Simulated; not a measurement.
**Decaying states in the gap of Tl2GeBr3F3**

A new crystal, Tl2GeBr3F3: structure, gap and complex bands. It is built by putting Br for part of the F in the Tl2GeF6 structure of space group P-3m1, with the volume rescaled by atomic radii. The parent structure comes from the Materials Project.

Program: an electronic-structure code. Level of theory: PBEsol DFT, plane waves, PAW files, in the first sound run; inputs show where later runs differ. Results are calculated unless marked as measured.

This is a report of a sequence of runs, with most program output left out.

The structure was built from a prototype and need not be the compound's stable phase.

### Step 1. The structure

The cell holds 9 atoms: 2 Tl, 1 Ge, 3 F and 3 Br. Cell: a = 6.586 Å, b = 6.586 Å, c = 5.424 Å, α = 90.0°, β = 90.0°, γ = 120.0°. It derives from Tl2GeF6. Br for part of the F in the Tl2GeF6 structure of space group P-3m1.

### Step 2. Relaxing the new crystal

The substituted atoms don't fit the parent's cell, so cell and atoms relax together. A small smearing keeps the run stable in case the gap closes on the way.

The input, input.yaml:

```yaml
crystal:
  lattice:
    - [6.5860212752, 0.0, 0.0]
    - [-3.2930106376, 5.7036617342, 0.0]
    - [0.0, 0.0, 5.4237274457]
  atoms:
    - { symbol: Tl, position: [0.3333333333, 0.6666666667, 0.30667819] }
    - { symbol: Tl, position: [0.6666666667, 0.3333333333, 0.69332181] }
    - { symbol: Ge, position: [0.0, 0.0, 0.0] }
    - { symbol: F, position: [0.85143874, 0.14856126, 0.21318187] }
    - { symbol: Br, position: [0.14856126, 0.85143874, 0.78681813] }
    - { symbol: F, position: [0.85143874, 0.70287748, 0.21318187] }
    - { symbol: F, position: [0.14856126, 0.29712252, 0.78681813] }
    - { symbol: Br, position: [0.29712252, 0.14856126, 0.21318187] }
    - { symbol: Br, position: [0.70287748, 0.85143874, 0.78681813] }
kpoints:
  mp_grid: { grid: [4, 4, 4] }
scf:
  occupations: { method: gaussian, width: 0.03 }
hamiltonian:
  xc: pbesol
output:
  forces: true
  stress: true
relax:
  f_tol: 0.02
  max_steps: 60
  cell: {}
```

Run with:

```bash
dft run input.yaml --threads 2 --pin off --max-ram 4096MiB --backend cpu --events-out ev --progress --plain --runs-dir out
```

Wall time 7.6 min (2 threads of Arm Neoverse V1, shared host); peak memory 0.64 GiB.

Step by step (22 of 29):

```csv
step,energy less that of the first step (eV),largest force component (eV/Å),pressure (GPa),volume (Å³)
1,0.0000,6.0659,10.15,203.74
2,-3.2667,1.6770,0.22,208.68
4,-4.3984,0.3865,0.68,214.42
5,-4.4656,0.1912,-0.03,219.19
6,-4.4881,0.1007,-0.14,219.16
8,-4.5133,0.1728,-0.10,219.21
9,-4.5266,0.0792,0.07,221.08
10,-4.5335,0.1329,0.08,219.40
12,-4.5432,0.1239,-0.02,215.99
13,-4.5474,0.0725,-0.05,216.16
14,-4.5491,0.0386,-0.01,215.74
16,-4.5513,0.0076,0.02,214.71
17*,-4.6243,0.0085,0.50,214.71
18,-4.6401,0.0911,0.24,217.05
20,-4.6429,0.0373,-0.02,220.79
21,-4.6421,0.0490,-0.04,221.41
22,-4.6432,0.0351,0.01,221.02
24*,-4.6596,0.0132,0.05,220.80
25,-4.6602,0.0079,0.02,221.36
26,-4.6600,0.0101,0.01,221.70
28,-4.6617,0.0060,-0.01,222.08
29*,-4.6623,0.0061,0.00,222.08
```

Relaxation steps marked * repeat the geometry before them on a plane-wave basis chosen anew for their cell, so energy and pressure can jump there. Other such steps can lie between the rows shown.

```csv
cell as run,before,after,change
a (Å),6.586,7.105,+7.9 %
b (Å),6.586,6.535,-0.8 %
c (Å),5.424,5.849,+7.8 %
α (°),90.00,82.26,-8.6 %
β (°),90.00,85.67,-4.8 %
γ (°),120.00,122.99,+2.5 %
volume (Å³/atom),22.64,24.68,+9.0 %
```

The atoms that moved most (Å, as changes of fractional coordinates times the final cell):

```csv
atom,dx,dy,dz,length
F4,0.441,0.213,-0.251,0.550
Br5,0.070,-0.476,0.146,0.502
Tl2,-0.428,0.147,-0.136,0.473
F6,-0.199,0.272,0.281,0.439
Tl1,-0.238,-0.328,-0.164,0.437
Br9,-0.284,0.112,0.215,0.374
F7,0.313,-0.145,-0.118,0.365
Br8,0.332,0.136,-0.061,0.364
```

Numbers from this step:

| Quantity | Value |
| --- | --- |
| free energy | -37459.8406 eV |
| Fermi energy | 4.520 eV |
| pressure | -0.003549 GPa |

The largest force component on a free atom ends at 0.0061 eV/Å.

### Step 3. The bulk crystal and its band edges

The energy window and the wavevectors of the next steps follow from the band edges, so these are searched first, off the mesh as well.

The input, input.yaml:

```yaml
crystal:
  lattice:
    - [7.0996935473, -0.018021247, 0.2701551542]
    - [-3.5654536314, 5.4564975674, 0.4759318406]
    - [0.2224784682, 0.5810212286, 5.8158169615]
  atoms:
    - { symbol: Tl, position: [0.271260162, 0.6085502555, 0.2860681542] }
    - { symbol: Tl, position: [0.6218271394, 0.3626308562, 0.6696281493] }
    - { symbol: Ge, position: [0.0042325094, 0.0112039514, 0.0140013957] }
    - { symbol: F, position: [0.9375933606, 0.1932057099, 0.1624328841] }
    - { symbol: Br, position: [0.1116733657, 0.7604922016, 0.8210805231] }
    - { symbol: F, position: [0.8446372783, 0.747939075, 0.258108061] }
    - { symbol: F, position: [0.1810048281, 0.2726842082, 0.7670150394] }
    - { symbol: Br, position: [0.3578115834, 0.1754037297, 0.1976542445] }
    - { symbol: Br, position: [0.669959773, 0.8678900124, 0.8240115486] }
kpoints:
  mp_grid: { grid: [4, 4, 4] }
  band_path: { path: [VBM, CBM], npoints: 30 }
scf:
  occupations: { method: fixed }
hamiltonian:
  xc: pbesol
output:
  eigenvalues: true
  write_potential: true
  write_density: true
  volumetric_format: npy
  elf: true
```

Wall time 4.2 min (2 threads); peak memory 0.96 GiB.

Numbers from this step:

- free energy: -37459.8408 eV
- Fermi energy: 3.184 eV
- gap on the k-mesh: 2.671 eV
- gap on path: 2.610 eV, by band count; negative where bands overlap
- direct gap on path: 2.734 eV
- edge places on path: 0, 0.8952 1/A along the path

Electronic bands along the path, in eV, zero at the Fermi level (highest filled level under fixed occupations); # counts the bands kept:

```csv
point,#17,#18,#19,#20,#21,#22,#23,#24
VBM,-0.68,-0.56,-0.34,0.05,3.10,4.13,4.69,5.07
halfway,-0.91,-0.74,-0.50,-0.33,2.87,4.49,5.31,5.43
CBM,-0.86,-0.52,-0.42,-0.07,2.66,4.39,4.70,5.30
```

Valence density in the ac plane at fractional y = 0.175, with atoms of F and Br within 0.2 Å of it. It is the smooth field of the valence electrons, not physical close to the nuclei.

Ten steps, logarithmic in the rise over the least value, from '0' (0.01 × 1e0 e/Å³) to '9' (9.22 × 1e0 e/Å³), each cell a mean:
```
33432112211000000112
24543111111110000011
35664211122221000001
25775211234321111001
13553111234432110000
01221101233331100000
00000000122221000000
00000000111110000000
00000111110000000000
00001233321000000000
10012455432000001232
42123554543100002576
63124542453100014799
63223554553100014799
53223455542100002577
33332333331000001234
```
Columns run along a (7.1 Å), rows up along c (5.8 Å). Atoms in or near the plane, at fractional coordinates: F at (0.94, 0.16), Br at (0.36, 0.20).

ELF in the ac plane at fractional y = 0.175, with atoms of F and Br within 0.2 Å of it. It is the smooth field of the valence electrons, not physical close to the nuclei.

Values, 9 rows by 16 columns, each cell a mean:
```
0.18 0.31 0.36 0.24 0.13 0.20 0.24 0.19 0.13 0.10 0.05 0.04 0.05 0.05 0.07 0.10
0.36 0.70 0.74 0.62 0.20 0.04 0.13 0.27 0.33 0.30 0.17 0.09 0.17 0.22 0.10 0.06
0.27 0.67 0.75 0.62 0.19 0.05 0.21 0.37 0.42 0.39 0.27 0.12 0.16 0.27 0.14 0.04
0.04 0.18 0.25 0.15 0.03 0.04 0.15 0.30 0.37 0.37 0.29 0.11 0.07 0.11 0.07 0.02
0.01 0.01 0.02 0.09 0.22 0.26 0.18 0.12 0.15 0.19 0.15 0.05 0.01 0.01 0.01 0.01
0.10 0.02 0.15 0.57 0.80 0.84 0.79 0.60 0.28 0.07 0.02 0.01 0.04 0.16 0.29 0.28
0.57 0.13 0.23 0.73 0.76 0.35 0.40 0.79 0.72 0.34 0.04 0.02 0.28 0.66 0.79 0.78
0.69 0.26 0.25 0.69 0.72 0.23 0.28 0.79 0.80 0.46 0.06 0.02 0.36 0.76 0.73 0.64
0.39 0.21 0.21 0.40 0.65 0.76 0.81 0.79 0.57 0.21 0.03 0.01 0.09 0.38 0.60 0.60
```
Columns run along a (7.1 Å), rows up along c (5.8 Å). Atoms in or near the plane, at fractional coordinates: F at (0.94, 0.16), Br at (0.36, 0.20).

Electrostatic potential energy in the ac plane at fractional y = 0.175, with atoms of F and Br within 0.2 Å of it. With pseudopotentials it is smooth inside the atoms' cores, unlike the true potential.

Values in eV, 9 rows by 16 columns, each cell a mean:
```
 -2  -8  -5   3   7   7   7   7   7   7   8   9   9   9   8   5
  5 -10 -20   0   8   8   6   3   1   2   6   8   9   9   9   8
  9   3  -3   5   9   8   5  -1  -7  -3   3   7   8   9   9   9
 10  10  10  10  10   9   7   4   1   2   5   8   9   9  10  10
 10  10  10  10   9   9   8   7   7   7   8   9   9  10  10  10
 10  10   9   8   3  -4  -1   5   8   9   9  10  10  10  10  10
  5   9   8   3 -31 -50 -48 -22   5   9  10  10  10   6 -12 -13
-12   4   5   2 -31 -50 -50 -30   4   9  10  10  10  -2 -34 -39
 -4  -8  -4   2   1 -10 -11   1   7   9   9  10  10   9  -1  -7
```
Columns run along a (7.1 Å; values clipped at the 3rd and 97th percentile), rows up along c (5.8 Å). Atoms in or near the plane, at fractional coordinates: F at (0.94, 0.16), Br at (0.36, 0.20).

The searched edges give 2.61 eV, under the 2.67 eV of the mesh, which misses an edge.

### Step 4. Complex bands, plane (100)

This step: PBEsol DFT, plane waves, PAW files; complex bands by layer matching along the plane's normal.

The same crystal is laid in a cell whose first two vectors span the (100) plane (indices of the standard conventional cell, whose axes can be ordered otherwise than in the bulk input). At fixed energy and wavevector in the plane the solver finds all kz, real and complex. A few wavevectors are listed, (0, 0) and (0.3542, -0.0521) in units of the plane's reciprocal vectors; the slowest state needn't be among them.

The input, input.yaml:

```yaml
crystal:
  lattice:
    - [7.10485447, 0.0, 0.0]
    - [3.546247366, 5.481665066, 0.0]
    - [0.44198388, 1.22551882, 5.702066567]
  atoms:
    - { symbol: Tl, position: [0.6627099065, 0.6085502555, 0.2860681542] }
    - { symbol: Tl, position: [0.2591962832, 0.3626308562, 0.6696281493] }
    - { symbol: Ge, position: [0.993028558, 0.0112039514, 0.0140013957] }
    - { symbol: F, position: [0.7443876507, 0.1932057099, 0.1624328841] }
    - { symbol: Br, position: [0.3511811641, 0.7604922016, 0.8210805231] }
    - { symbol: F, position: [0.0966982033, 0.747939075, 0.258108061] }
    - { symbol: F, position: [0.9083206199, 0.2726842082, 0.7670150394] }
    - { symbol: Br, position: [0.1824078537, 0.1754037297, 0.1976542445] }
    - { symbol: Br, position: [0.8020697606, 0.8678900124, 0.8240115486] }
kpoints:
  mp_grid: { grid: [4, 4, 4] }
scf:
  occupations: { method: fixed }
hamiltonian:
  xc: pbesol
output:
  eigenvalues: true
  transmission:
    leads: [[0, 0]]
    kpoints: [[0.0, 0.0], [0.3542, -0.0521]]
    e_range: [-1.0, 3.61]
    de: 0.09
```

It took 2.4 min on 2 threads; peak memory 1.3 GiB.

Numbers from this step:

| Quantity | Value |
| --- | --- |
| level to which the leads are filled | 1.335 eV from the Fermi level |
| decay constant at the filling level, zone centre | 0.3179 Å⁻¹ |
| decay constant at the filling level, slowest listed point | 0.3179 Å⁻¹ |

K parallel (0, 0); values up to 1.5 1/Å, a degenerate pair printed once or twice; energies at which all values exceed this have no row. Table of Im kz of the slowest decaying states by energy, zero at the highest filled level on the SCF mesh:

```csv
energy (eV),decay 1 (Å⁻¹),decay 2 (Å⁻¹),decay 3 (Å⁻¹),decay 4 (Å⁻¹)
-1.00,0.214,0.304,0.379,0.403
-0.73,0.217,0.377,0.404,0.695
-0.55,0.160,0.378,0.465,0.650
-0.28,0.113,0.174,0.440,0.485
-0.10,0.197,0.310,0.464,0.535
-0.01,0.141,0.332,0.475,0.544
0.17,0.224,0.361,0.493,0.560
0.35,0.261,0.380,0.508,0.574
0.62,0.293,0.397,0.526,0.592
0.80,0.305,0.403,0.535,0.602
1.07,0.316,0.407,0.544,0.614
1.34,0.318,0.405,0.548,0.624
1.52,0.315,0.400,0.549,0.629
1.79,0.305,0.389,0.547,0.636
1.97,0.293,0.378,0.544,0.640
2.24,0.264,0.352,0.535,0.645
2.42,0.229,0.327,0.527,0.648
2.69,0.105,0.246,0.510,0.653
2.87,0.207,0.228,0.494,0.643
3.14,0.237,0.280,0.465,0.583
3.32,0.243,0.293,0.441,0.560
3.59,0.239,0.299,0.395,0.531
```

K parallel (0.3542, -0.0521); values up to 1.5 1/Å, a degenerate pair printed once or twice; energies at which all values exceed this have no row. Table of Im kz of the slowest decaying states by energy, zero at the highest filled level on the SCF mesh:

```csv
energy (eV),decay 1 (Å⁻¹),decay 2 (Å⁻¹),decay 3 (Å⁻¹),decay 4 (Å⁻¹)
-1.0000,0.194,0.232,0.232,0.419
-0.7300,0.125,0.276,0.375,0.398
-0.4600,0.155,0.158,0.473,0.482
-0.2800,0.120,0.133,0.532,0.561
-0.0100,0.186,0.276,0.556,0.563
0.2600,0.194,0.285,0.404,0.561
0.5300,0.269,0.337,0.505,0.533
0.7100,0.301,0.360,0.509,0.562
0.9800,0.336,0.384,0.498,0.568
1.2500,0.359,0.399,0.488,0.561
1.5200,0.375,0.407,0.475,0.553
1.7900,0.383,0.408,0.457,0.544
1.9700,0.385,0.405,0.442,0.537
2.2400,0.382,0.394,0.414,0.526
2.5100,0.367,0.370,0.374,0.516
2.7800,0.309,0.314,0.347,0.510
2.9600,0.213,0.243,0.322,0.508
3.2300,0.196,0.255,0.301,0.502
3.5000,0.279,0.285,0.297,0.491
```

At the listed wavevectors the last open channel is at -0.01 eV and the next at +2.69 eV on the grid. At +1.34 eV, the grid energy nearest the filling level (the middle of the gap on the SCF mesh), the slowest state at the listed wavevectors decays with κ = 0.318 Å⁻¹, its amplitude falling by e over 3.1 Å. Through 1 nm of this crystal that state's transmission falls by exp(−2 × 0.318 Å⁻¹ × 10 Å) = 0.0017.

### Step 5. Complex bands, plane (010)

The same for the (010) plane, at (0, 0) and (0, 0.3698), to see how the decay depends on direction.

The input, input.yaml:

```yaml
crystal:
  lattice:
    - [6.535467575, 0.0, 0.0]
    - [0.787248452, 5.795778562, 0.0]
    - [2.666825384, 1.067296422, 5.862886916]
  atoms:
    - { symbol: Tl, position: [0.3372900935, 0.2860681542, 0.271260162] }
    - { symbol: Tl, position: [0.7408037168, 0.6696281493, 0.6218271394] }
    - { symbol: Ge, position: [0.006971442, 0.0140013957, 0.0042325094] }
    - { symbol: F, position: [0.2556123493, 0.1624328841, 0.9375933606] }
    - { symbol: Br, position: [0.6488188359, 0.8210805231, 0.1116733657] }
    - { symbol: F, position: [0.9033017967, 0.258108061, 0.8446372783] }
    - { symbol: F, position: [0.0916793801, 0.7670150394, 0.1810048281] }
    - { symbol: Br, position: [0.8175921463, 0.1976542445, 0.3578115834] }
    - { symbol: Br, position: [0.1979302394, 0.8240115486, 0.669959773] }
kpoints:
  mp_grid: { grid: [4, 4, 4] }
scf:
  occupations: { method: fixed }
hamiltonian:
  xc: pbesol
output:
  eigenvalues: true
  transmission:
    leads: [[0, 0]]
    kpoints: [[0.0, 0.0], [0.0, 0.3698]]
    e_range: [-1.0, 3.61]
    de: 0.12
```

The job ended after 1.9 min (2 threads; peak memory 1.2 GiB).

Numbers from this step:

* decay constant at the filling level, zone centre: 0.3558 Å⁻¹
* decay constant at the filling level, slowest listed point: 0.3558 Å⁻¹

K parallel (0, 0); values up to 1.5 1/Å, a degenerate pair printed once or twice; energies at which all values exceed this have no row. Table of Im kz of the slowest decaying states by energy, zero at the highest filled level on the SCF mesh:

```csv
energy (eV),decay 1 (Å⁻¹),decay 2 (Å⁻¹),decay 3 (Å⁻¹),decay 4 (Å⁻¹)
-1.00,0.112,0.213,0.294,0.423
-0.76,0.160,0.277,0.464,0.527
-0.64,0.154,0.177,0.438,0.457
-0.40,0.0491,0.331,0.477,0.578
-0.28,0.0350,0.359,0.500,0.602
-0.04,0.164,0.264,0.420,0.542
0.08,0.217,0.308,0.443,0.559
0.32,0.274,0.370,0.480,0.585
0.44,0.293,0.396,0.495,0.593
0.68,0.320,0.442,0.519,0.603
0.80,0.33,0.467,0.527,0.603
1.04,0.345,0.529,0.537,0.597
1.16,0.351,0.515,0.587,0.596
1.40,0.359,0.490,0.601,0.641
1.52,0.362,0.479,0.606,0.651
1.76,0.365,0.458,0.618,0.652
1.88,0.365,0.445,0.625,0.644
2.12,0.363,0.415,0.615,0.643
2.24,0.360,0.396,0.599,0.638
2.48,0.347,0.351,0.574,0.626
2.60,0.310,0.345,0.564,0.621
2.84,0.327,0.387,0.547,0.614
2.96,0.314,0.394,0.540,0.616
3.20,0.128,0.272,0.396,0.526
3.32,0.220,0.394,0.520,0.602
3.56,0.222,0.385,0.507,0.581
```

K parallel (0, 0.3698); values up to 1.5 1/Å, a degenerate pair printed once or twice; energies at which all values exceed this have no row. Im kz of the slowest decaying states against energy, zero at the highest filled level on the SCF mesh:

```csv
energy (eV),decay 1 (Å⁻¹),decay 2 (Å⁻¹),decay 3 (Å⁻¹),decay 4 (Å⁻¹)
-1.00,0.0807,0.166,0.241,0.368
-0.76,0.117,0.133,0.236,0.305
-0.64,0.0363,0.180,0.231,0.320
-0.40,0.109,0.262,0.334,0.354
-0.28,0.163,0.238,0.353,0.372
-0.04,0.251,0.431,0.446,0.452
0.08,0.144,0.284,0.446,0.462
0.32,0.315,0.326,0.449,0.489
0.44,0.341,0.383,0.429,0.502
0.68,0.365,0.420,0.441,0.523
0.80,0.374,0.422,0.445,0.532
1.04,0.391,0.424,0.447,0.535
1.16,0.398,0.423,0.446,0.522
1.40,0.414,0.417,0.444,0.502
1.52,0.411,0.426,0.441,0.489
1.76,0.364,0.435,0.458,0.482
1.88,0.337,0.431,0.461,0.489
2.12,0.285,0.421,0.463,0.498
2.24,0.255,0.414,0.462,0.499
2.48,0.174,0.398,0.458,0.499
2.60,0.103,0.387,0.455,0.498
2.84,0.359,0.446,0.492,0.612
2.96,0.338,0.441,0.487,0.595
3.20,0.129,0.270,0.427,0.476
3.32,0.188,0.292,0.419,0.469
3.56,0.209,0.313,0.400,0.450
```

At the listed wavevectors the last open channel is at -0.04 eV and the next at +2.72 eV on the grid. At +1.28 eV, the grid energy nearest the filling level (the middle of the gap on the SCF mesh), the slowest state at the listed wavevectors decays with κ = 0.356 Å⁻¹, its amplitude falling by e over 2.8 Å; the first such run, plane (100), gave 0.318 Å⁻¹.

### Step 6. Band edges at another level

This step: LDA DFT, plane waves, PAW files.

The edges again with LDA, at the same atoms.

The input, input.yaml:

```yaml
crystal:
  lattice:
    - [7.0996935473, -0.018021247, 0.2701551542]
    - [-3.5654536314, 5.4564975674, 0.4759318406]
    - [0.2224784682, 0.5810212286, 5.8158169615]
  atoms:
    - { symbol: Tl, position: [0.271260162, 0.6085502555, 0.2860681542] }
    - { symbol: Tl, position: [0.6218271394, 0.3626308562, 0.6696281493] }
    - { symbol: Ge, position: [0.0042325094, 0.0112039514, 0.0140013957] }
    - { symbol: F, position: [0.9375933606, 0.1932057099, 0.1624328841] }
    - { symbol: Br, position: [0.1116733657, 0.7604922016, 0.8210805231] }
    - { symbol: F, position: [0.8446372783, 0.747939075, 0.258108061] }
    - { symbol: F, position: [0.1810048281, 0.2726842082, 0.7670150394] }
    - { symbol: Br, position: [0.3578115834, 0.1754037297, 0.1976542445] }
    - { symbol: Br, position: [0.669959773, 0.8678900124, 0.8240115486] }
kpoints:
  mp_grid: { grid: [4, 4, 4] }
  band_path: { path: [VBM, CBM], npoints: 30 }
scf:
  occupations: { method: fixed }
hamiltonian:
  xc: lda
output:
  eigenvalues: true
```

The job ended after 4.1 min (2 threads; peak memory 0.84 GiB).

Numbers from this step:

- free energy: -36975.5369 eV
- Fermi energy: 2.947 eV
- gap on the k-mesh: 2.561 eV
- gap on path: 2.497 eV, by band count; negative where bands overlap
- direct gap on path: 2.612 eV
- edge places on path: 0, 0.9003 1/A along the path

The electronic bands at the labelled points (eV, zero at the Fermi level (highest filled level under fixed occupations); # counts the bands kept):

```csv
point,#17,#18,#19,#20,#21,#22,#23,#24
VBM,-0.65,-0.53,-0.35,0.05,3.00,4.02,4.58,4.96
halfway,-0.90,-0.72,-0.48,-0.31,2.77,4.38,5.21,5.32
CBM,-0.84,-0.50,-0.39,-0.06,2.55,4.27,4.58,5.20
```

The searched edges give 2.50 eV, under the 2.56 eV of the mesh, which misses an edge.

Between step 3 and this run (LDA) the value for the gap on path moves from 2.61 eV to 2.50 eV.

(Part 1 of 2 ends here.)

[Logs are printed without paths, hosts, clocks, repeated set-up lines and the standing remarks that a program may print on its own settings, such as how far it seeks lower states.]

[Hosts, paths, dates, database ids (printed as entryN), source tags and the programs' standing remarks are cut or masked in the printed files.]

[New means built here by substitution; the compound itself may be known and measured.]
